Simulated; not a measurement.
System: Ni(100).

The cell holds 7 atoms: 7 Ni. Cell: a = 2.489 Å, b = 2.489 Å, c = 28.560 Å, α = 90.0°, β = 90.0°, γ = 90.0°. Vacuum lies along c.

```
Ni
1.0
     2.48902    0.00000    0.00000
     0.00000    2.48902    0.00000
     0.00000    0.00000   28.56000
Ni
7
Direct
  0.00000 0.00000 0.31513
  0.50000 0.50000 0.37675
  0.00000 0.00000 0.43838
  0.50000 0.50000 0.50000
  0.00000 0.00000 0.56162
  0.50000 0.50000 0.62325
  0.00000 0.00000 0.68487
```

Method: plane-wave DFT, PBE, built-in PAW. Settings: metal Ni, face 100, setting PBE, built-in PAW (420 eV), starting moments 0.7 0.7 0.7 0.7 0.7 0.7 0.7 μB.

Running mean over 1.76 Å of the planar mean; the ramp of the sawtooth is left out.

**Question.** Give the electron's electrostatic potential energy less the Fermi level against z at this level of theory.

In the vacuum the potential turns flat, and its height over the Fermi level, 4.91 eV, is the work function of the face beside that plateau.

Electron's electrostatic potential energy less the Fermi level against z:

```tsv
z (Å)	electron's electrostatic potential energy less the Fermi level (eV)
3.5	4.91
4.0	4.91
4.5	4.91
5.0	4.91
5.5	4.90
6.0	4.87
6.5	4.77
7.0	4.41
7.5	2.94
8.0	-1.70
8.5	-7.39
9.0	-9.86
9.5	-10.2
10.0	-10.3
10.5	-10.3
11.0	-10.4
11.5	-10.4
12.0	-10.4
12.5	-10.4
13.0	-10.4
13.5	-10.4
14.0	-10.4
14.5	-10.4
15.0	-10.4
15.5	-10.4
16.0	-10.4
16.5	-10.4
17.0	-10.4
17.5	-10.4
18.0	-10.3
18.5	-10.3
19.0	-10.2
19.5	-9.96
20.0	-7.87
20.5	-2.43
21.0	2.59
21.5	4.32
22.0	4.75
22.5	4.86
23.0	4.90
23.5	4.91
24.0	4.91
24.5	4.91
25.0	4.91
```

Measured cost of this study's runs, whether or not they are used above (Ni, 7 atoms, k-mesh 16×16×1), all on 4 threads of Intel Xeon Platinum 8488C (Sapphire Rapids), shared host:

| run | level | cutoff | wall time |
| --- | --- | --- | --- |
| SCF | PBE, spin-polarised | 420 eV | 54 s |
| SCF | LDA, spin-polarised | 420 eV | 81 s |
| SCF | PBEsol, spin-polarised | 420 eV | 57 s |
| SCF | RPBE, spin-polarised | 420 eV | 54 s |
| SCF | r2SCAN, spin-polarised | 500 eV | 2.4 min |
| SCF | PBE, spin-polarised | 1400 eV | 4.4 min |
| SCF | LDA, spin-polarised | 1333.4 eV | 4.7 min |
| relaxation of atoms | PBE, spin-polarised | 420 eV | 2.4 min |

[Logs are printed without paths, hosts, clocks, repeated set-up lines and the standing remarks that a program may print on its own settings, such as how far it seeks lower states.]

[Hosts, paths, dates, database ids (printed as entryN), source tags and the programs' standing remarks are cut or masked in the printed files.]

[Maps of the electrostatic potential energy from the program leave out the sawtooth potential of an applied field or a dipole correction, so their vacuum need not be flat; planar profiles and work functions include it.]
